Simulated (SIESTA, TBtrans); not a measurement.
**Transport through 7 atomic layers of Ge(001) between NiSi2(001) leads (relaxed at zero bias, lead layers held)**

A study of how the conductance of 7 atomic layers of Ge(001) between NiSi2(001) leads (relaxed at zero bias, lead layers held) changes with the level of theory. The current runs along the third cell vector; the first and last atoms are layers of the leads.

Main program and level: SIESTA 5.4.2 and TBtrans 5.4.2; PBE, numerical atomic orbitals (DZP), PseudoDojo norm-conserving files converted to PSML; other levels are named step by step, in the first sound run; inputs show where later runs differ.

## 1. The starting structure

The cell holds 45 atoms: 12 Ni, 26 Si and 7 Ge. Its edges and angles: a = 3.847 Å, b = 3.847 Å, c = 44.632 Å, α = 90.0°, β = 90.0°, γ = 90.0°. Regions: left electrode layer, 12 atoms (4 Ni and 8 Si); scattering region, 21 atoms (4 Ni, 10 Si and 7 Ge); right electrode layer, 12 atoms (4 Ni and 8 Si). The structure's axis is c.

## 2. Relaxation with the leads held

Contact distances set the coupling to the leads, so they are relaxed before any transport step; the lead layers are held so that they stay copies of the electrode cell.

Contents of RELAX.fdf:

```
SystemLabel RELAX
NumberOfAtoms 45
NumberOfSpecies 3
%block ChemicalSpeciesLabel
  1 28 Ni
  2 14 Si
  3 32 Ge
%endblock ChemicalSpeciesLabel
LatticeConstant 1.0 Ang
%block LatticeVectors
  3.846661 0.000000 0.000000
  0.000000 3.846661 0.000000
  0.000000 0.000000 44.632000
%endblock LatticeVectors
AtomicCoordinatesFormat Ang
%block AtomicCoordinatesAndAtomicSpecies
  0.000000 0.000000 0.680000 1
  1.923330 0.000000 2.040000 2
  0.000000 1.923330 2.040000 2
  1.923330 1.923330 3.400000 1
  1.923330 0.000000 4.760000 2
  0.000000 1.923330 4.760000 2
  0.000000 0.000000 6.120000 1
  1.923330 0.000000 7.480000 2
  0.000000 1.923330 7.480000 2
  1.923330 1.923330 8.840000 1
  1.923330 0.000000 10.200000 2
  0.000000 1.923330 10.200000 2
  0.000000 0.000000 11.560000 1
  1.923330 0.000000 12.920000 2
  0.000000 1.923330 12.920000 2
  1.923330 1.923330 14.280000 1
  1.923330 0.000000 15.640000 2
  0.000000 1.923330 15.640000 2
  0.000000 0.000000 17.100000 3
  1.923330 0.000000 18.612000 3
  1.923330 1.923330 20.124000 3
  0.000000 1.923330 21.636000 3
  0.000000 0.000000 23.148000 3
  1.923330 0.000000 24.660000 3
  1.923330 1.923330 26.172000 3
  1.923330 0.000000 27.632000 2
  0.000000 1.923330 27.632000 2
  0.000000 0.000000 28.992000 1
  1.923330 0.000000 30.352000 2
  0.000000 1.923330 30.352000 2
  1.923330 1.923330 31.712000 1
  1.923330 0.000000 33.072000 2
  0.000000 1.923330 33.072000 2
  0.000000 0.000000 34.432000 1
  1.923330 0.000000 35.792000 2
  0.000000 1.923330 35.792000 2
  1.923330 1.923330 37.152000 1
  1.923330 0.000000 38.512000 2
  0.000000 1.923330 38.512000 2
  0.000000 0.000000 39.872000 1
  1.923330 0.000000 41.232000 2
  0.000000 1.923330 41.232000 2
  1.923330 1.923330 42.592000 1
  1.923330 0.000000 43.952000 2
  0.000000 1.923330 43.952000 2
%endblock AtomicCoordinatesAndAtomicSpecies
XC.Functional GGA
XC.Authors PBE
PAO.BasisSize DZP
PAO.EnergyShift 0.01 Ry
PAO.SplitNorm 0.15
Mesh.Cutoff 200 Ry
ElectronicTemperature 1200 K
Spin non-polarized
MaxSCFIterations 70
SCF.MustConverge true
SCF.DM.Tolerance 0.001
SCF.H.Tolerance 0.01 eV
SCF.Mixer.Method Pulay
SCF.Mixer.Weight 0.06
SCF.Mixer.History 8
WriteMullikenPop 1
%block kgrid.MonkhorstPack
  4 0 0 0.0
  0 4 0 0.0
  0 0 1 0.0
%endblock kgrid.MonkhorstPack
MD.TypeOfRun Broyden
MD.Steps 14
MD.MaxForceTol 0.1 eV/Ang
MD.MaxDispl 0.15 Ang
Geometry.Must.Converge false
WriteForces true
WriteMDXmol true
%block Geometry.Constraints
  atom [1 -- 12]
  atom [34 -- 45]
%endblock Geometry.Constraints
```

Launch:

```
> OMP_NUM_THREADS=1 mpirun -n 8 siesta RELAX.fdf > relax.out
```

The log of the run:

```text
[set-up: chosen lines alone; mixer, timer, moment and ruler lines and repeats of a warning are left out throughout]
                           *  WELCOME TO SIESTA  *
reinit: Reading from file RELAX.fdf
reinit: System Label: RELAX
Semicore shell(s) with  8 electrons included in the valence for Ni
Semicore shell(s) with 10 electrons included in the valence for Ge
%block PAO.Basis                 # Define Basis set
# WARNING: This information might be incomplete!
Ni                    5                    # Species label, number of l-shells
 n=3   0   1                         # n, l, Nzeta
   2.208
   1.000
 n=4   0   2                         # n, l, Nzeta
   6.167      4.453
   1.000      1.000
 n=3   1   1                         # n, l, Nzeta
   2.442
   1.000
 n=4   1   1                         # n, l, Nzeta
   6.167
   1.000
 n=3   2   2                         # n, l, Nzeta
   3.774      2.322
   1.000      1.000
Si                    2                    # Species label, number of l-shells
 n=3   0   2                         # n, l, Nzeta
   5.392      3.847
   1.000      1.000
 n=3   1   2 P   1                   # n, l, Nzeta, Polarization, NzetaPol
   6.844      4.952
   1.000      1.000
Ge                    4                    # Species label, number of l-shells
 n=4   0   2                         # n, l, Nzeta
   5.264      3.748
   1.000      1.000
 n=4   1   2                         # n, l, Nzeta
   6.996      5.083
   1.000      1.000
 n=3   2   1                         # n, l, Nzeta
   2.782
   1.000
 n=4   2   1                         # n, l, Nzeta
   6.996
   1.000
%endblock PAO.Basis
siesta: System type = bulk
initatomlists: Number of atoms, orbitals, and projectors:     45   692   810
redata: Spin configuration                          = none
redata: Mesh Cutoff                                 =   200.0000 Ry
redata: Max. number of SCF Iter                     =       70
Total number of electrons:   418.000000
siesta: k-grid: Number of k-points = 11
  [ 1 -- 12 ]
  [ 34 -- 45 ]
                        Begin Broyden opt. move =      0
Attempting to read DM from file... Failed...
InitMesh: MESH = 36 x 36 x 384 = 497664
InitMesh: Mesh cutoff (required, used) =   200.000   204.584 Ry
[...]
iscf     Eharris(eV)        E_KS(eV)     FreeEng(eV)     dDmax    Ef(eV) dHmax(eV)
   scf:    1   -73133.433806   -74281.506464   -74281.843823  1.603499 -2.479725 93.093653
   scf:    2   -36503.649777   -62584.504499   -62585.311320  0.686107 -3.662948833.738250
   scf:    3   -73507.392126   -74630.276523   -74630.802493  0.821529 -3.241316 75.278663
   scf:    4   -74752.389365   -74727.574883   -74727.935885  0.183422 -3.152610 26.275190
   scf:    5   -74761.398070   -74767.918007   -74768.289659  0.112756 -3.516859 19.663683
   scf:    6   -74776.763693   -74773.343201   -74773.713990  0.032977 -3.602900 16.319844
   scf:    7   -74778.006443   -74776.153448   -74776.525220  0.014020 -3.624935 12.705230
   scf:    8   -74778.798266   -74777.800748   -74778.174069  0.012681 -3.640349  6.919834
   scf:    9   -74778.550257   -74778.591348   -74778.969039  0.015006 -3.657216  0.923252
   scf:   10   -74778.828029   -74778.720604   -74779.098748  0.012758 -3.657539  1.107189
   scf:   11   -74778.790657   -74778.758755   -74779.137335  0.004756 -3.659926  1.183147
   scf:   12   -74779.024387   -74778.898153   -74779.280503  0.021545 -3.673912  0.485851
[... 144 or more further cycles, with the geometry moves between them ...]
   scf:   16   -74779.821359   -74779.821364   -74780.235479  0.000448 -3.695555  0.006809
SCF Convergence by DM+H criterion
max |DM_out - DM_in|         :     0.0004480122
max |H_out - H_in|      (eV) :     0.0068087300
SCF cycle converged after 16 iterations
[...]
siesta: E_KS(eV) =           -74779.8214
[...]
Max    0.104596    constrained
[...]
[... cut ...]
[...]
scf:    2   572636.980826   140829.290942   140828.652861  3.378241 -2.650716**********
   scf:    3   -74853.695423   -74779.239003   -74779.660713  3.369681 -3.703357  6.509397
   scf:    4   -74779.658505   -74779.571707   -74779.986513  0.006162 -3.697131  3.909315
   scf:    5   -74779.714376   -74779.678287   -74780.092979  0.002437 -3.696914  2.981121
   scf:    6   -74779.807738   -74779.761921   -74780.176666  0.001966 -3.696894  1.928607
   scf:    7   -74779.800728   -74779.782529   -74780.197297  0.000473 -3.696869  1.596681
   scf:    8   -74779.838528   -74779.819285   -74780.233941  0.001104 -3.696525  0.557007
   scf:    9   -74779.824104   -74779.824574   -74780.239188  0.000764 -3.695953  0.043947
   scf:   10   -74779.824573   -74779.824620   -74780.239232  0.000125 -3.695771  0.031911
   scf:   11   -74779.824640   -74779.824637   -74780.239252  0.000063 -3.695742  0.004697
SCF Convergence by DM+H criterion
max |DM_out - DM_in|         :     0.0000633553
max |H_out - H_in|      (eV) :     0.0046967764
SCF cycle converged after 11 iterations
[...]
siesta: E_KS(eV) =           -74779.8246
[...]
Max    0.085480    constrained
[...]
outcoor: Relaxed atomic coordinates (Ang):
[...]
siesta: Final energy (eV):
siesta:  Band Struct. =  -11734.653952
siesta:       Kinetic =   39725.012395
siesta:       Hartree =   30138.599099
siesta:         Edftu =       0.000000
siesta:       Eso     =       0.000000
siesta:    Ext. field =       0.000000
siesta:         Exch. =  -11560.993601
siesta:         Corr. =    -728.657870
siesta:     Bulk bias =       0.000000
siesta:   Exch.-corr. =  -12289.651471
siesta:  Ion-electron = -100512.458319
siesta:       Ion-ion =  -31841.326341
siesta:       Ekinion =       0.000000
siesta: D3 dispersion =       0.000000
siesta:         Total =  -74779.824637
siesta:         Fermi =      -3.695742
[...]
WARNING: BASIS_ENTHALPY and BASIS_HARRIS_ENTHALPY files are deprecated. They will be removed in future releases.
[...]
Job completed
Job completed
```

Wall time 13 min (8 MPI ranks of Arm Neoverse V2, shared host); peak memory 2 GiB.

The steps of the relaxation:

| step | energy less that of the first step (eV) |
| --- | --- |
| 1 | 0.0000 |
| 2 | -0.2814 |
| 3 | -0.6024 |
| 4 | -0.7019 |
| 5 | -0.7503 |
| 7 | -0.7946 |
| 8 | -0.8180 |
| 9 | -0.8173 |
| 10 | -0.8255 |
| 11 | -0.8304 |

The atoms that moved most (Å):

| atom | dx | dy | dz | length |
| --- | --- | --- | --- | --- |
| Si26 | 0.000 | 0.000 | 0.270 | 0.270 |
| Si17 | 0.000 | 0.000 | -0.257 | 0.257 |
| Ni28 | 0.000 | 0.000 | 0.149 | 0.149 |
| Ge20 | 0.000 | 0.000 | 0.138 | 0.138 |
| Ge24 | 0.000 | 0.000 | -0.138 | 0.138 |
| Ni16 | 0.000 | 0.000 | -0.134 | 0.134 |
| Si29 | 0.000 | 0.000 | 0.132 | 0.132 |
| Si30 | 0.000 | 0.000 | 0.132 | 0.132 |

This step gave:

```
free energy                            : -74780.2393 eV
Fermi energy                           : -3.696 eV
orbitals                               : 692
largest force component on a free atom : 0.08548 eV/Å
geometry steps                         : 12
```

The path lists 10 of the run's 12 geometries, picked evenly, with step numbers rebuilt afterwards that can be off by one. From the first geometry to the last the energy changes by -0.834 eV.

## 3. Bulk run of the lead

This step: PBE, numerical atomic orbitals (DZP), PseudoDojo norm-conserving files converted to PSML; periodic bulk run (SIESTA 5.4.2).

System of this step: principal layer of the lead. The cell holds 12 atoms: 4 Ni and 8 Si. Cell: a = 3.847 Å, b = 3.847 Å, c = 10.880 Å, α = 90.0°, β = 90.0°, γ = 90.0°. The structure's axis is c.

The half-infinite leads enter through self-energies, which come from the Hamiltonian of one bulk principal layer. This run also gives the lead's Fermi level, to which the junction is matched.

Contents of ELEC.fdf:

```
SystemLabel ELEC
NumberOfAtoms 12
NumberOfSpecies 3
%block ChemicalSpeciesLabel
  1 28 Ni
  2 14 Si
  3 32 Ge
%endblock ChemicalSpeciesLabel
LatticeConstant 1.0 Ang
%block LatticeVectors
  3.846661 0.000000 0.000000
  0.000000 3.846661 0.000000
  0.000000 0.000000 10.880000
%endblock LatticeVectors
AtomicCoordinatesFormat Ang
%block AtomicCoordinatesAndAtomicSpecies
  0.000000 0.000000 0.680000 1
  1.923330 0.000000 2.040000 2
  0.000000 1.923330 2.040000 2
  1.923330 1.923330 3.400000 1
  1.923330 0.000000 4.760000 2
  0.000000 1.923330 4.760000 2
  0.000000 0.000000 6.120000 1
  1.923330 0.000000 7.480000 2
  0.000000 1.923330 7.480000 2
  1.923330 1.923330 8.840000 1
  1.923330 0.000000 10.200000 2
  0.000000 1.923330 10.200000 2
%endblock AtomicCoordinatesAndAtomicSpecies
XC.Functional GGA
XC.Authors PBE
PAO.BasisSize DZP
PAO.EnergyShift 0.01 Ry
PAO.SplitNorm 0.15
Mesh.Cutoff 300 Ry
ElectronicTemperature 300 K
Spin non-polarized
MaxSCFIterations 200
SCF.MustConverge true
SCF.DM.Tolerance 0.0001
SCF.H.Tolerance 0.001 eV
SCF.Mixer.Method Pulay
SCF.Mixer.Weight 0.05
SCF.Mixer.History 10
WriteMullikenPop 1
%block kgrid.MonkhorstPack
  8 0 0 0.0
  0 8 0 0.0
  0 0 10 0.0
%endblock kgrid.MonkhorstPack
Diag.ParallelOverK true
TS.HS.Save true
TS.DE.Save true
```

Launch:

```
> OMP_NUM_THREADS=1 mpirun -n 8 siesta ELEC.fdf > periodic.lead.out
```

The log of the run:

```text
[set-up: chosen lines alone; mixer, timer, moment and ruler lines and repeats of a warning are left out throughout]
                           *  WELCOME TO SIESTA  *
reinit: Reading from file ELEC.fdf
reinit: System Label: ELEC
Semicore shell(s) with  8 electrons included in the valence for Ni
Semicore shell(s) with 10 electrons included in the valence for Ge
%block PAO.Basis                 # Define Basis set
# WARNING: This information might be incomplete!
Ni                    5                    # Species label, number of l-shells
 n=3   0   1                         # n, l, Nzeta
   2.208
   1.000
 n=4   0   2                         # n, l, Nzeta
   6.167      4.453
   1.000      1.000
 n=3   1   1                         # n, l, Nzeta
   2.442
   1.000
 n=4   1   1                         # n, l, Nzeta
   6.167
   1.000
 n=3   2   2                         # n, l, Nzeta
   3.774      2.322
   1.000      1.000
Si                    2                    # Species label, number of l-shells
 n=3   0   2                         # n, l, Nzeta
   5.392      3.847
   1.000      1.000
 n=3   1   2 P   1                   # n, l, Nzeta, Polarization, NzetaPol
   6.844      4.952
   1.000      1.000
Ge                    4                    # Species label, number of l-shells
 n=4   0   2                         # n, l, Nzeta
   5.264      3.748
   1.000      1.000
 n=4   1   2                         # n, l, Nzeta
   6.996      5.083
   1.000      1.000
 n=3   2   1                         # n, l, Nzeta
   2.782
   1.000
 n=4   2   1                         # n, l, Nzeta
   6.996
   1.000
%endblock PAO.Basis
siesta: System type = bulk
initatomlists: Number of atoms, orbitals, and projectors:     12   180   216
redata: Spin configuration                          = none
redata: Mesh Cutoff                                 =   300.0000 Ry
redata: Max. number of SCF Iter                     =      200
Total number of electrons:   104.000000
siesta: k-grid: Number of k-points = 360
Attempting to read DM from file... Failed...
InitMesh: MESH = 48 x 48 x 120 = 276480
InitMesh: Mesh cutoff (required, used) =   300.000   336.207 Ry
[...]
iscf     Eharris(eV)        E_KS(eV)     FreeEng(eV)     dDmax    Ef(eV) dHmax(eV)
   scf:    1   -18776.787961   -19062.404570   -19062.408566  1.594863 -2.193035 38.087228
   scf:    2   -19206.601953   -19144.824818   -19144.829994  0.200160 -2.546820 21.699972
   scf:    3   -19192.461924   -19181.988329   -19181.996580  0.188252 -3.580093  2.676220
   scf:    4   -19171.288802   -19179.155459   -19179.161689  0.094668 -3.903076  6.006114
   scf:    5   -19183.949341   -19182.151207   -19182.159273  0.053132 -3.775072  2.206729
   scf:    6   -19182.111905   -19182.498151   -19182.507040  0.020708 -3.658124  0.939340
   scf:    7   -19181.458550   -19182.270517   -19182.278720  0.018100 -3.761577  1.890358
   scf:    8   -19182.614906   -19182.573934   -19182.582478  0.012576 -3.691034  0.006246
   scf:    9   -19182.572880   -19182.573544   -19182.582098  0.000415 -3.688796  0.067383
   scf:   10   -19182.573803   -19182.573921   -19182.582462  0.000557 -3.691903  0.015066
mix: Pulay -- inversion failed, > SVD [rank/size] 5 / 9
   scf:   11   -19182.573930   -19182.573937   -19182.582481  0.000116 -3.691266  0.002415
   scf:   12   -19182.573938   -19182.573938   -19182.582481  0.000008 -3.691308  0.001265
   scf:   13   -19182.573938   -19182.573938   -19182.582481  0.000009 -3.691355  0.000034
SCF Convergence by DM+H criterion
max |DM_out - DM_in|         :     0.0000085962
max |H_out - H_in|      (eV) :     0.0000344679
SCF cycle converged after 13 iterations
[...]
siesta: E_KS(eV) =           -19182.5739
[...]
Max    0.000005    constrained
[...]
siesta: Final energy (eV):
siesta:  Band Struct. =   -3128.721394
siesta:       Kinetic =    8946.092930
siesta:       Hartree =    7854.725209
siesta:         Edftu =       0.000000
siesta:       Eso     =       0.000000
siesta:    Ext. field =       0.000000
siesta:         Exch. =   -2513.757835
siesta:         Corr. =    -165.697253
siesta:     Bulk bias =       0.000000
siesta:   Exch.-corr. =   -2679.455088
siesta:  Ion-electron =  -25000.935982
siesta:       Ion-ion =   -8303.001007
siesta:       Ekinion =       0.000000
siesta: D3 dispersion =       0.000000
siesta:         Total =  -19182.573938
siesta:         Fermi =      -3.691355
[...]
WARNING: BASIS_ENTHALPY and BASIS_HARRIS_ENTHALPY files are deprecated. They will be removed in future releases.
[...]
Mulliken Atomic Populations:
Atom #   charge [q] valence [e]  Species
     1     0.340385   17.659615  Ni
     2    -0.170192    4.170192  Si
     3    -0.170192    4.170192  Si
     4     0.340384   17.659616  Ni
     5    -0.170192    4.170192  Si
     6    -0.170192    4.170192  Si
     7     0.340385   17.659615  Ni
     8    -0.170192    4.170192  Si
     9    -0.170192    4.170192  Si
    10     0.340384   17.659616  Ni
    11    -0.170192    4.170192  Si
    12    -0.170192    4.170192  Si
--------------------
 Total    -0.000000
[...]
Job completed
Job completed
```

Run time: 26 s. Hardware: 8 MPI ranks; peak memory 1.8 GiB.

Numbers from this step:

```yaml
free_energy: -19182.5825 eV
fermi_energy: -3.691 eV
orbitals: 180
largest_coupling_past_the_next_principal_layer: 0 eV
```

SIESTA lists orbital radii in bohr. The longest on the lead's atoms, 6.84 bohr, is 3.62 Å, so two such orbitals overlap up to 7.24 Å; the nearest atoms of layers two apart are 12.39 Å apart. The projectors of the pseudopotentials let the Hamiltonian reach a little farther than the overlap.

The open system couples each principal layer to its neighbours alone. The stored Hamiltonian has no element past the next layer.

(Continued in part 2 of 3.)

[Logs are printed without paths, hosts, clocks, repeated set-up lines and the standing remarks that a program may print on its own settings, such as how far it seeks lower states.]

[Hosts, paths, dates, database ids (printed as entryN), source tags and the programs' standing remarks are cut or masked in the printed files.]

[The hand estimate by Mott's formula is printed only where it lies within 25 % of the full integral.]
